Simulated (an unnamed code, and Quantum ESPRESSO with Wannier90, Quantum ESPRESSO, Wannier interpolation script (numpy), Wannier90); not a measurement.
## Do two codes agree on the Hall response of free-standing square Rh monolayer, spacing 2.904 A?

The same cell of free-standing square Rh monolayer, spacing 2.904 A goes through two programs. Which numbers are robust?

Program: unnamed code, and Quantum ESPRESSO with Wannier90. Level of theory: PBE, plane waves, spinors with spin–orbit coupling; Wannier interpolation. Results are calculated unless marked as measured.

Most raw output is cut from this account.

### 1. Set-up

The cell holds 1 atom: 1 Rh. Its edges and angles: a = 2.904 Å, b = 2.904 Å, c = 14.000 Å, α = 90.0°, β = 90.0°, γ = 90.0°. model lattice. Vacuum lies along c.

 

### 2. Self-consistent run, the unnamed code

Anomalous and spin Hall currents need spin–orbit coupling here, so the states are spinors from the start. The run fixes the density and the energy scale for the windows of the Wannier step. With the coupling on, the direction of the moments lowers the symmetry and decides which components may be finite. A path through the zone is solved too, as a test for the model.

Starting order: parallel moments, majority spin along (0.00, 0.00, 1.00).

The input, input.yaml:

```yaml
crystal:
  lattice:
    - [2.904, 0.0, 0.0]
    - [0.0, 2.904, 0.0]
    - [0.0, 0.0, 14.0]
  atoms:
    - { symbol: Rh, position: [0.0, 0.0, 0.5], spin: 1.0, spin_axis: [0.0, 0.0, 1.0] }
kpoints:
  mp_grid: { grid: [7, 7, 1] }
  band_path:
    path: [[0.0, 0.0, 0.0], [0.0, 0.5, 0.0], [0.5, 0.5, 0.0], [0.0, 0.0, 0.0]]
    npoints: 15
scf:
  occupations: { method: fermi_dirac, width: 0.05 }
  n_extra_bands: 11
  max_iter: 120
hamiltonian:
  xc: pbe
  pseudopotentials: { kind: nc_fr }
magnetization:
  noncollinear: true
  spin_orbit: true
basis:
  ecutwfc: 960.0
output:
  write_bands: true
  eigenvalues: true
checkpoint:
  write: ck
```

Run with:

```
$ dft run input.yaml --threads 2 --pin off --max-ram 6144MiB --backend cpu --events-out ev --progress --plain --runs-dir out
```

Run time: 34 s. Hardware: 2 threads of Arm Neoverse V2, shared host; peak memory 0.82 GiB; 67 s of CPU time.

Numbers from this step:

```yaml
fermi_energy: -2.051 eV
magnetization: 1.655 μB
```

The run ends ferromagnetic, in the typed pattern.

The cutoff lies under the one recommended for these potentials, to save time; total energies need not be converged at it.

### 3. Overlaps and projections

Hall sums need up to millions of k-points, far too many to solve directly. Wannier functions carry the Hamiltonian from a coarse mesh to any point. States in the frozen window are kept exactly on the mesh, and the wide outer window gives the s and p orbitals states to project on.

Trial orbitals: Rh 5s, Rh 5p and Rh 4d (18 spinor functions). The windows are counted from the Fermi energy of the run before: outer to 38.0 eV above it, frozen to 3.0 eV.

input.yaml, the sections that differ from step 2:

```yaml
kpoints:
  mp_grid: { grid: [7, 7, 1] }
checkpoint:
  read: ck
  post_process_only: true
output:
  wannier:
    kmesh: [5, 5, 1]
    projections:
      - { species: Rh, l: s, shell: 5 }
      - { species: Rh, l: p, shell: 5 }
      - { species: Rh, l: d, shell: 4 }
    seedname: w
    disentanglement: { window: [-5.72, 35.95], frozen_window: [-5.72, 0.95] }
# crystal, scf, hamiltonian, magnetization, basis: as in step 2
```

Elapsed: 4.9 min, on 2 threads; peak memory 2 GiB; 9.6 min of CPU time.

The run wrote the overlaps, projections and energies for the next step.

### 4. Interpolation on dense meshes

Now the model is summed over the zone. Several meshes show the convergence; the finer ones use the symmetry of the state to skip equivalent points.

A script picks the subspace from the projections, lowers the spread by a short descent, and takes spin and orbital operators from the orthonormalised projections. Pairs of states closer than 0.02 eV are damped in the spin and orbital sums (the key broadening serves the optics alone). Meshes are rounded to multiples of the Wannier mesh, and the results are averaged over the point group, which imposes its zeros and equalities. The tops of the windows are set anew from the energies on the Wannier mesh. The key l_leaves_out drops the listed p shells from the orbital operator. The cell holds 14.0 Å along the normal, vacuum included. Logs give S/cm of that cell; tables and results give the sheet's conductance, and components with a current or field along the normal have no meaning. The axis is that of the majority spin, which the programs print as a positive magnetization.

The input, berry.in:

```
seed = w
model = projections
fermi_energy = -2.05051
temperature = 300
threads = 2
electrons = 9
moments = -0.000 0.000 1.342
meshes = 55 55 1  120 120 1  180 180 1
reduce_mesh = true
outer_window = -5.72 35.66
frozen_window = -5.72 0.95
subspace_iterations = 15
spread_steps = 150
start = atomic
l_leaves_out = 2  # p shells of the metals
broadening = 0.2
plane = -0.5 -0.5 -0.0  1 0 0  0 1 0
plane_points = 61
node_window = 0.2
node_mesh = 14
tight_binding_limit = true
bands_file = bands.tsv
path = 0 0 0  0 0.5 0  0.5 0.5 0  0 0 0
check_window = 1.5
```

Run with:

```
$ python berry.py berry.in
```

Wall time 7.1 s (2 threads); peak memory 0.26 GiB; 10 s of CPU time.

Counting electrons on the dense mesh moves the Fermi energy by +23 meV from the typed one; the mesh and smearing of the self-consistent run and the miss of the model all enter. All sums of the script use the moved value.

The model follows the run's bands within 1.5 eV of the Fermi energy to 7.5 meV r.m.s. and 47 meV at worst, inside the 50 and 400 meV that were set as limits.

On the meshes from coarse to fine the Hall conductance at 300 K reads 1.032, 1.015 and 1.005 e²/h. The last step changes it by about 1 %, so at the Fermi energy the sum has settled for this model.

On the meshes from coarse to fine the spin Hall component z:xy at 300 K reads 0.425, 0.410 and 0.406 (hbar/e) e²/h. The last step changes it by under 1 %, so at the Fermi energy the sum has settled for this model.

T = 300 K, mesh [180, 180, 1]. Anomalous Hall conductivity, xy against shift of the Fermi energy, zero at the neutral filling:

```tsv
shift of the Fermi energy (eV)	anomalous Hall conductivity, xy (e²/h)
-1.50	-0.069
-1.40	-1.14
-1.30	-1.85
-1.20	-2.06
-1.10	-2.43
-1.00	-3.76
-0.90	-3.26
-0.80	-3.03
-0.65	-0.819
-0.55	-0.704
-0.45	-0.521
-0.35	0.198
-0.25	0.623
-0.15	1.14
-0.05	1.33
0.00	1.00
0.05	0.518
0.15	1.08
0.25	1.78
0.35	1.08
0.45	0.643
0.55	0.39
0.65	0.152
0.80	0.091
0.90	0.077
1.00	0.068
1.10	0.06
1.20	0.055
1.30	0.05
1.40	0.047
1.50	0.044
```

T = 300 K, mesh [180, 180, 1]. The spin Hall conductivity, z:xy by shift of the Fermi energy, zero at the neutral filling:

```tsv
shift of the Fermi energy (eV)	spin Hall conductivity, z:xy ((hbar/e) e²/h)
-1.50	-0.232
-1.35	-0.225
-1.20	-0.512
-1.05	-0.317
-0.95	0.21
-0.80	0.389
-0.65	-0.066
-0.50	-0.171
-0.35	0.203
-0.20	0.342
-0.05	0.526
0.00	0.406
0.05	0.198
0.20	0.721
0.35	0.413
0.50	-0.048
0.65	0.078
0.80	0.092
0.95	0.085
1.05	0.08
1.20	0.073
1.35	0.067
1.50	0.063
```

### 5. SCF on spinors, Quantum ESPRESSO

The second program starts from the same cell and the same pattern of moments (typed as fractions of the valence charge, somewhat larger).

Starting order: parallel moments, majority spin along (0.00, 0.00, 1.00).

The input, scf.in:

```
&control
  calculation = 'scf', prefix = 'w', outdir = './tmp', pseudo_dir = './pseudo'
/
&system
  ibrav = 0, nat = 1, ntyp = 1
  ecutwfc = 90
  occupations = 'smearing', smearing = 'fd', degauss = 0.003675
  nbnd = 29
  noncolin = .true., lspinorb = .true.
  starting_magnetization(1) = 0.088, angle1(1) = 0.0000, angle2(1) = 0.0000
/
&electrons
  conv_thr = 1e-09, mixing_beta = 0.2, mixing_mode = 'plain', electron_maxstep = 100
/
CELL_PARAMETERS angstrom
 2.90400000 0.00000000 0.00000000
 0.00000000 2.90400000 0.00000000
 0.00000000 0.00000000 14.00000000
ATOMIC_SPECIES
 Rh 1.0 Rh.upf
ATOMIC_POSITIONS crystal
 Rh 0.00000000 0.00000000 0.50000000
K_POINTS automatic
 7 7 1 0 0 0
```

Run with:

```
$ OMP_NUM_THREADS=1 mpirun -n 2 pw.x -nk 2 -in scf.in > scf.out
```

Numbers from this step:

* Fermi energy: -2.051 eV
* magnetization: 0, 0, 1.66 μB
* absolute magnetization: 1.67 μB

The run ends ferromagnetic, in the typed pattern.

### 6. Non-self-consistent run

This interface needs every point of a uniform mesh, without symmetry, and many empty states for the outer window.

The input, nscf.in:

```
&control
  calculation = 'nscf', prefix = 'w', outdir = './tmp', pseudo_dir = './pseudo', verbosity = 'low'
/
&system
  ibrav = 0, nat = 1, ntyp = 1
  ecutwfc = 90
  occupations = 'smearing', smearing = 'fd', degauss = 0.003675
  nbnd = 89
  noncolin = .true., lspinorb = .true.
  starting_magnetization(1) = 0.088, angle1(1) = 0.0000, angle2(1) = 0.0000
  nosym = .true., noinv = .true.
/
&electrons
  conv_thr = 1e-09, mixing_beta = 0.2, mixing_mode = 'plain', electron_maxstep = 100, diago_full_acc = .true.
/
CELL_PARAMETERS angstrom
 2.90400000 0.00000000 0.00000000
 0.00000000 2.90400000 0.00000000
 0.00000000 0.00000000 14.00000000
ATOMIC_SPECIES
 Rh 1.0 Rh.upf
ATOMIC_POSITIONS crystal
 Rh 0.00000000 0.00000000 0.50000000
K_POINTS crystal
25
 0.0000000000 0.0000000000 0.0000000000 0.04000000
 0.0000000000 0.2000000000 0.0000000000 0.04000000
 0.0000000000 0.4000000000 0.0000000000 0.04000000
 ... (the rest of the uniform mesh)
```

Run with:

```
$ OMP_NUM_THREADS=1 mpirun -n 2 pw.x -nk 2 -in nscf.in > nscf.out
```

### 7. Overlaps, projections and spin matrices

Overlaps between neighbouring points give spreads and the position operator; the spin matrices serve the spin current.

The input, pw2wan.in:

```
&inputpp
  outdir = './tmp', prefix = 'w', seedname = 'w'
  write_mmn = .true., write_amn = .true., write_spn = .true., spn_formatted = .true.
/
```

Run with:

```
$ OMP_NUM_THREADS=1 mpirun -n 2 pw2wannier90.x -in pw2wan.in > pw2wannier90.out
```

### 8. Wannier90

The subspace is chosen for smoothness across the zone with the frozen states kept; with no localisation steps the functions are the projections of the trial orbitals on that subspace.

The input, w.win:

```
num_wann = 18
num_bands = 81
exclude_bands = 1-8
dis_win_max = 25.41
dis_froz_max = 0.95
dis_num_iter = 40
dis_conv_tol = 1e-7
dis_mix_ratio = 0.8
num_iter = 0
conv_tol = 1e-6
conv_window = 4
num_print_cycles = 50
guiding_centres = true
spinors = true
spn_formatted = true
write_u_matrices = true
begin projections
f=0.000000,0.000000,0.500000:s;p;d
end projections
begin unit_cell_cart
ang
 2.90400000 0.00000000 0.00000000
 0.00000000 2.90400000 0.00000000
 0.00000000 0.00000000 14.00000000
end unit_cell_cart
begin atoms_frac
Rh 0.00000000 0.00000000 0.50000000
end atoms_frac
mp_grid = 5 5 1
begin kpoints
 0.0000000000 0.0000000000 0.0000000000
 0.0000000000 0.2000000000 0.0000000000
 0.0000000000 0.4000000000 0.0000000000
 ... (the rest of the uniform mesh)
end kpoints
```

Run with:

```
$ OMP_NUM_THREADS=1 mpirun -n 2 wannier90.x w > wannier90.out
```

Wannier90's subspace iteration was stopped at its cap, which is common practice; the check of the interpolation is the first test of the model.

This step gave:

```yaml
gauge_invariant_spread: 17.41 Å²
diagonal_spread: 4.29e-4 Å²
off_diagonal_spread: 10.99 Å²
total_spread: 28.40 Å²
```

Interpolated by postw90 (geninterp) along a path through the zone, the model misses the run's bands near the Fermi energy by 6.8 meV r.m.s. (32 meV at most).

### 9. Berry-phase sums

The same sums are made on Wannier90's model.

A script takes Wannier90's subspace and gauge as they are, with no iterations of its own, and reads the exact spin matrices. Pairs of states closer than 0.02 eV are damped in the spin and orbital sums (the key broadening serves the optics alone). Meshes are rounded to multiples of the Wannier mesh, and the results are averaged over the point group, which imposes its zeros and equalities. The key l_leaves_out drops the listed p shells from the orbital operator. The cell holds 14.0 Å along the normal, vacuum included. Logs give S/cm of that cell; tables and results give the sheet's conductance, and components with a current or field along the normal have no meaning. The axis is that of the majority spin, which the programs print as a positive magnetization.

The input, berry.in:

```
seed = w
model = wannier90
reduce_mesh = true
fermi_energy = -2.05118
temperature = 300
threads = 2
electrons = 9
moments = 0.000 0.000 1.539
meshes = 55 55 1  120 120 1  180 180 1
outer_window = -5.77 25.41
frozen_window = -5.77 0.95
l_leaves_out = 2  # p shells of the metals
broadening = 0.05
plane = -0.5 -0.5 -0.0  1 0 0  0 1 0
plane_points = 61
node_window = 0.2
node_mesh = 14
```

Run with:

```
$ python berry.py berry.in
```

Wall time 4.3 s (2 threads); peak memory 0.13 GiB; 7 s of CPU time.

Counting electrons on the dense mesh moves the Fermi energy by +25 meV from the typed one; the mesh and smearing of the self-consistent run and the miss of the model all enter. All sums of the script use the moved value.

The model follows the run's bands within 1.5 eV of the Fermi energy to 6.8 meV r.m.s. and 32 meV at worst, inside the 50 and 400 meV that were set as limits.

On the meshes from coarse to fine the Hall conductance at 300 K reads 1.022, 0.996 and 0.997 e²/h. The last step changes it by under 1 %, so at the Fermi energy the sum has settled for this model.

On the meshes from coarse to fine the spin Hall component z:xy at 300 K reads 0.450, 0.438 and 0.439 (hbar/e) e²/h. The last step changes it by under 1 %, so at the Fermi energy the sum has settled for this model.

### 10. The two chains compared

Potentials: norm-conserving in the unnamed code, norm-conserving in Quantum ESPRESSO (the same PseudoDojo files). Cutoffs 960 and 1224.5 eV, self-consistent meshes 7×7×1 and 7×7×1, smearing 0.05 and 0.05 eV.

```tsv
quantity	unnamed code	Quantum ESPRESSO
Hall conductivity, xy (e²/h)	1.005	0.997
Nernst conductivity, xy (nA/K)	2.366	2.337
spin Hall conductivity ((hbar/e) e²/h)	0.406	0.439
miss along the path near the Fermi energy, r.m.s. (eV)	0.007450	0.0068
```

The runs together. Table of anomalous Hall conductivity by shift of the Fermi energy, zero at the neutral filling:

```tsv
shift of the Fermi energy (eV)	unnamed code (e²/h)	Quantum ESPRESSO (e²/h)
-1.50	-0.069	-0.051
-1.35	-1.50	-1.46
-1.20	-2.06	-2.04
-1.05	-3.13	-3.10
-0.95	-3.83	-3.75
-0.80	-3.03	-2.92
-0.65	-0.819	-0.779
-0.50	-0.847	-0.862
-0.35	0.198	0.215
-0.20	0.88	0.886
-0.05	1.33	1.33
0.00	1.00	0.997
0.05	0.518	0.527
0.20	1.75	1.76
0.35	1.08	1.08
0.50	0.51	0.519
0.65	0.152	0.154
0.80	0.091	0.092
0.95	0.072	0.072
1.05	0.064	0.064
1.20	0.055	0.055
1.35	0.048	0.048
1.50	0.044	0.044
```

### 11. Size in conductance quanta

The log gives 275.8 S/cm for a cell 14.00 Å high. A sheet's conductance is that value times the height: 275.8 S/cm × 14.00×10⁻⁸ cm = 3.861×10⁻⁵ S. One quantum is e²/h = 3.874×10⁻⁵ S, so the sheet carries 0.997 e²/h, whatever the vacuum. The Fermi energy cuts bands here, so a value near a whole number is no sign of quantisation.

### 12. What came out

```yaml
hall_conductivity_xy_dft: 1.005 e²/h
hall_conductivity_xy_quantum_espresso: 0.997 e²/h
spin_hall_conductivity_dft: 0.406 (hbar/e) e²/h
spin_hall_conductivity_quantum_espresso: 0.439 (hbar/e) e²/h
```

The Hall conductivities, 1.00 and 0.997, differ by 0.80 % of the larger. The spin Hall conductivities, 0.406 and 0.439, differ by 7.5 % of the larger. A shift of the Fermi energy by ±0.1 eV moves the largest component of the unnamed-code model between 0.494 and 1.33 e²/h, so doping, disorder or another functional can change it much. Leaving out the off-diagonal position elements (the tight-binding limit) moves the Hall vector by 0.99 %. Over the scan the two curves (xy) lie furthest apart at a shift of -0.90 eV (-3.26 against -3.14), which is 3.2 % of the larger curve's peak. Both models are summed by one script on like meshes, so this tests the states and the Wannier functions, not the sum. The spin operators differ too: projected for the unnamed code, exact for Quantum ESPRESSO. The self-consistent runs give net moments of 1.66 and 1.66 μB a cell. In the results only the spin Hall component with the spin along the moments is given; where spin–orbit splittings are small, it also hangs on the damping of close pairs (0.02 eV here). Only the intrinsic part is computed; wherever there are carriers, scattering adds side-jump and skew parts of either sign. The typed magnetic state was kept; it was not shown to be the lowest, and a real sample may order otherwise. The atoms were not relaxed.

[Logs and program files are shortened in this print: banners, set-up blocks, solver, clock and traceback lines can be left out without a mark of their own.]

[Logs are printed without paths, hosts, clocks, repeated set-up lines and the standing remarks that a program may print on its own settings, such as how far it seeks lower states.]

[Hosts, paths, dates, database ids (printed as entryN), source tags and the programs' standing remarks are cut or masked in the printed files.]

[Where a cell is said to come from a database of computed structures, the database is the Materials Project.]

[Lattice constants of own cells that a recipe calls measured were typed without a cited source.]

[This study's Quantum ESPRESSO runs used version 7.5.]
